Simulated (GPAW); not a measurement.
# Screening of a field by Ga2S2 monolayer, part 2 of 2

Wanted: the out-of-plane polarisability of Ga2S2 monolayer.

GPAW 26.7.0; GPAW, PAW setups; layer in a repeated cell with vacuum, relaxation of atoms and in-plane cell (the session's first sound run).

So far. Step 5 (In a field): The dipole is now -0.0403 e Å, against -7.9e-4 in the run without a field.

## Step 8: Field on (continued)

Level of this step: GPAW, PAW setups; slab in vacuum (GPAW).

The electrostatic potential energy of an electron (without an applied field's), less the Fermi level, planar mean oscillates, so the rows of the table below give means over windows of 1 Å about each position, cut where the curve ends. Its maxima inside the range that stand out by 2 % of the span (Å: eV): 9.6: -8.53, 11.3: 1.64, 13.1: -8.84. Its minima: 9.1: -14.9, 10.0: -10.7, 12.6: -10.9, 13.6: -15.4.

Table of electrostatic potential energy of an electron (without an applied field's), less the Fermi level, planar mean by z; means over each step:

| z (Å) | electrostatic potential energy of an electron (without an applied field's), less the Fermi level, planar mean (eV) |
| --- | --- |
| 0 | 5.21 |
| 1 | 5.33 |
| 2 | 5.33 |
| 3 | 5.33 |
| 4 | 5.33 |
| 5 | 5.33 |
| 6 | 5.32 |
| 7 | 5.20 |
| 8 | 2.66 |
| 9 | -10.8 |
| 10 | -9.14 |
| 11 | -0.365 |
| 12 | -3.67 |
| 13 | -10.4 |
| 14 | -7.66 |
| 15 | 3.74 |
| 16 | 4.65 |
| 17 | 4.69 |
| 18 | 4.70 |
| 19 | 4.70 |
| 20 | 4.70 |
| 21 | 4.70 |
| 22 | 4.72 |

The dipole is now 0.0403 e Å, against -7.9e-4 in the run without a field.

## Step 9: In a field

Contents of run.py:

```python
import json
import numpy as np
from ase import Atoms
from gpaw import GPAW, PW
from gpaw.external import ConstantElectricField

slab = Atoms(
    ['S', 'Ga', 'Ga', 'S'],
    positions=[
        [-0.00000, 2.10349, 9.00000],
        [0.00000, 0.00000, 10.09491],
        [0.00000, -0.00000, 12.57485],
        [-0.00000, 2.10349, 13.66976]],
    cell=[[3.64336, -0.0, 0.0], [-1.82168, 3.15524, 0.0], [0.0, 0.0, 22.6698]],
    pbc=[True, True, False])

slab.calc = GPAW(mode=PW(400), xc='PBE', kpts={'size': (9, 9, 1), 'gamma': True},
                 occupations={'name': 'fermi-dirac', 'width': 0.05}, nbands='200%',
                 convergence={'density': 1e-05}, maxiter=200,
                 poissonsolver={'dipolelayer': 'xy'},
                 external=ConstantElectricField(0.2, [0, 0, 1]),
                 symmetry={'tolerance': 1e-3}, txt='slab.txt')
result = {}
energy = slab.get_potential_energy()
fermi = slab.calc.get_fermi_level()
v = slab.calc.get_electrostatic_potential().mean((0, 1)) - fermi
n = slab.calc.get_pseudo_density().mean((0, 1))
L = slab.cell[2, 2]
z = np.arange(len(v)) * L / len(v)
low, high = slab.positions[:, 2].min(), slab.positions[:, 2].max()
below, above = np.interp([low - 6.8, high + 6.8], z, v)
slopes = [np.interp(x, z, np.gradient(v, z)) for x in (low - 6.8, high + 6.8)]
eps = np.array([[slab.calc.get_eigenvalues(k, s) for k in range(len(slab.calc.get_ibz_k_points()))]
                for s in range(slab.calc.get_number_of_spins())]) - fermi
top, bottom = eps[eps < 0].max(), eps[eps > 0].min()
dipole = slab.get_dipole_moment()[2]
print(f'energy {energy:.4f} eV, Fermi level {fermi:.4f} eV, dipole {dipole:.5f} e A')
print(f'potential 6.8 A off the faces, from the Fermi level: lower {below:.4f} eV, upper {above:.4f} eV')
print(f'slope of the potential there: lower {slopes[0]:.5f}, upper {slopes[1]:.5f} eV/A')
print(f'nearest levels on the mesh: {top:.4f} and {bottom:.4f} eV')
print('magnetic moment', round(slab.get_magnetic_moment(), 3))
result.update(energy=energy, fermi=fermi, dipole=dipole, below=below, above=above, slopes=slopes, edges=[top, bottom],
              z=z.tolist(), v=v.tolist(), n=n.tolist(), positions=slab.positions.tolist(),
              forces=slab.get_forces(apply_constraint=False).tolist(), moments=slab.get_magnetic_moments().tolist())
json.dump(result, open('result.json', 'w'))
```

Command:

```bash
> OMP_NUM_THREADS=1 OPENBLAS_NUM_THREADS=1 python run.py
```

Log:

```text
energy -16.6042 eV, Fermi level -1.6635 eV, dipole 0.08058 e A
potential 6.8 A off the faces, from the Fermi level: lower 5.6410 eV, upper 4.3725 eV
slope of the potential there: lower 0.00007, upper -0.00007 eV/A
nearest levels on the mesh: -1.2763 and 1.0671 eV
magnetic moment 0.0
```

Elapsed: 56 s, on 1 thread of Arm Neoverse V2, shared host; peak memory 0.29 GiB.

The electrostatic potential energy of an electron (without an applied field's), less the Fermi level, planar mean oscillates, so the rows of the table below give means over windows of 1 Å about each position, cut where the curve ends. Its maxima inside the range that stand out by 2 % of the span (Å: eV): 4.4: 5.64, 9.6: -8.38, 11.3: 1.63, 13.1: -9.00. Its minima: 9.1: -14.7, 10.0: -10.6, 12.6: -11.1, 13.6: -15.6.

The electrostatic potential energy of an electron (without an applied field's), less the Fermi level, planar mean by z; means over each step:

| z (Å) | electrostatic potential energy of an electron (without an applied field's), less the Fermi level, planar mean (eV) |
| --- | --- |
| 0 | 5.40 |
| 1 | 5.64 |
| 2 | 5.64 |
| 3 | 5.64 |
| 4 | 5.64 |
| 5 | 5.64 |
| 6 | 5.63 |
| 7 | 5.51 |
| 8 | 2.94 |
| 9 | -10.6 |
| 10 | -9.03 |
| 11 | -0.343 |
| 12 | -3.73 |
| 13 | -10.5 |
| 14 | -7.91 |
| 15 | 3.44 |
| 16 | 4.33 |
| 17 | 4.37 |
| 18 | 4.37 |
| 19 | 4.37 |
| 20 | 4.37 |
| 21 | 4.37 |
| 22 | 4.41 |

The dipole is now 0.0806 e Å, against -7.9e-4 in the run without a field.

## Step 10: Field on

Edit run.py of step 9 so:

```diff
@@ -20,3 +20,3 @@
                  poissonsolver={'dipolelayer': 'xy'},
-                 external=ConstantElectricField(0.2, [0, 0, 1]),
+                 external=ConstantElectricField(0.3, [0, 0, 1]),
                  symmetry={'tolerance': 1e-3}, txt='slab.txt')
```

Log:

```text
energy -16.6143 eV, Fermi level -1.6668 eV, dipole 0.12090 e A
potential 6.8 A off the faces, from the Fermi level: lower 5.9626 eV, upper 4.0595 eV
slope of the potential there: lower 0.00007, upper -0.00007 eV/A
nearest levels on the mesh: -1.2749 and 1.0664 eV
magnetic moment 0.0
```

The job ended after 55 s (1 thread; peak memory 0.29 GiB).

The dipole is now 0.121 e Å, against -7.9e-4 in the run without a field.

## Step 11: The series

The members are put on one axis.

This step: induced dipole against applied field (GPAW 26.7.0).

Table of dipole along the normal by field:

| field (V/Å) | dipole along the normal (e·Å) |
| --- | --- |
| -0.200 | -0.0806 |
| -0.100 | -0.0403 |
| -0.050 | -0.0201 |
| 0.000 | -7.9e-4 |
| 0.050 | 0.0201 |
| 0.100 | 0.0403 |
| 0.200 | 0.0806 |
| 0.300 | 0.121 |

## Step 12: Results

```json
{"work function, upper and lower face (Fermi level placed in the gap by the smearing)": "5.134 and 5.127 eV", "ionisation energy from the upper face (highest filled level on the mesh)": "6.28 eV", "electron affinity from the upper face (lowest empty Kohn-Sham level on the mesh)": "3.94 eV", "dipole along the normal": "-7.9e-4 e Å, near the numerical noise", "induced dipole per field": "0.403 e Å per V/Å", "out-of-plane polarisability per area, α/(ε0 A)": "6.34 Å"}
```

**Reading.** The field induces 0.403 e Å per V/Å, a polarisable thickness α/(ε0 A) of 6.34 Å beside 4.67 Å between the outermost nuclei. A perfect conductor would give the distance between its two image planes; a dielectric of thickness t gives t(1 - 1/ε). The levels nearest the Fermi level on the mesh lie 2.34 eV apart, so the slab is gapped there: the smearing puts the Fermi level inside the gap, and from either face the ionisation energy is the work function plus 1.2 eV. Both are Kohn-Sham levels on the mesh, and semilocal gaps are too small, so the affinity tends to come out too large and the ionisation energy too small. The induced dipole is linear in the field over this range. The small printed dipole stands for a step of 12 meV from the lower to the upper face, and the probes find 7.3 meV; values this small are near the numerical noise of both. The layer's cell and atoms come from the relaxation; spin-orbit coupling and temperature are left out.

[Logs are printed without paths, hosts, clocks, repeated set-up lines and the standing remarks that a program may print on its own settings, such as how far it seeks lower states.]

[Hosts, paths, dates, database ids (printed as entryN), source tags and the programs' standing remarks are cut or masked in the printed files.]
